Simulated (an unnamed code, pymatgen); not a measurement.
# Indexing a powder pattern

Radiation: neutrons of λ = 1.494 Å. One phase. Its formula is TiC2.

Simulated with pymatgen: kinematic powder neutron diffraction, constant wavelength, bound coherent scattering lengths of natural elements, Lorentz factor 1/(sin² θ cos θ), nuclear scattering alone; isotropic B of 1.48 Å² (Ti) and 1.53 Å² (C). Listed are lines of intensity 0.5 or more between 0° and 80°.

```tsv
2θ (°)	I
27.847	66.9
33.947	6.4
34.052	100.0
39.607	8.1
39.974	12.4
53.424	4.9
56.786	5.9
57.535	7.3
64.408	23.0
64.845	8.0
65.362	11.2
68.258	21.7
68.825	22.6
71.446	4.6
71.693	7.2
```

Q: What are the crystal system, the lattice parameters and the possible space groups?

The lines index on orthorhombic axes, where 1/d² = h²/a² + k²/b² + l²/c². Least squares over the listed lines gives 1/a² = 0.101305, 1/b² = 0.052342 and 1/c² = 0.051424 Å⁻².

```
2θ (°)  1/d² obs  hkl  1/d² calc
27.847   0.10376  011    0.10377
33.947   0.15273  101    0.15273
34.052   0.15364  110    0.15365
39.607   0.20570  002    0.20570
39.974   0.20937  020    0.20937
53.424   0.36210  121    0.36210
56.786   0.40522  200    0.40522
57.535   0.41506  022    0.41506
64.408   0.50899  211    0.50899
64.845   0.51516  013    0.51516
65.362   0.52250  031    0.52250
68.258   0.56412  103    0.56413
68.825   0.57238  130    0.57238
71.446   0.61092  202    0.61092
71.693   0.61459  220    0.61459
```

Cell: a = 3.1418 Å, b = 4.3710 Å, c = 4.4098 Å; volume 60.6 Å³. The axes may be named in another order, which changes the symbols below.

All indices obey h+k+l=2n, so the lattice is body-centred (I). The space group sets no further condition on zones or rows. Absences alone leave I222, I2_12_12_1, I2mm, Im2m, Imm2 and Immm; intensities must choose among them.

In the model, 2 formula units of TiC2 fill the cell, 10.1 Å³ a site, density 3.94 g/cm³.

Structure used (TiC2, Immm (no. 71)):

| site | atom | x | y | z |
| --- | --- | --- | --- | --- |
| 2a | Ti | 0 | 0 | 0 |
| 4j | C | 1/2 | 0 | 0.3480 |

A made-up structure: cell and coordinates come from a PBE relaxation of a made-up starting structure.

Measured cost of the runs behind these results (TiC2), all on 4 threads of Intel Xeon Platinum 8488C (Sapphire Rapids), shared host:

| program | run | level | atoms | k-mesh | cutoff | wall time |
| --- | --- | --- | --- | --- | --- | --- |
| pymatgen | neutron powder pattern | – | – | – | – | 1.6 s |
| unnamed code | cell relaxation | PBE | 6 | 6×5×9 | 420 eV | 18 s |

[Logs are printed without paths, hosts, clocks, repeated set-up lines and the standing remarks that a program may print on its own settings, such as how far it seeks lower states.]

[A formula made up here can match a known compound.]
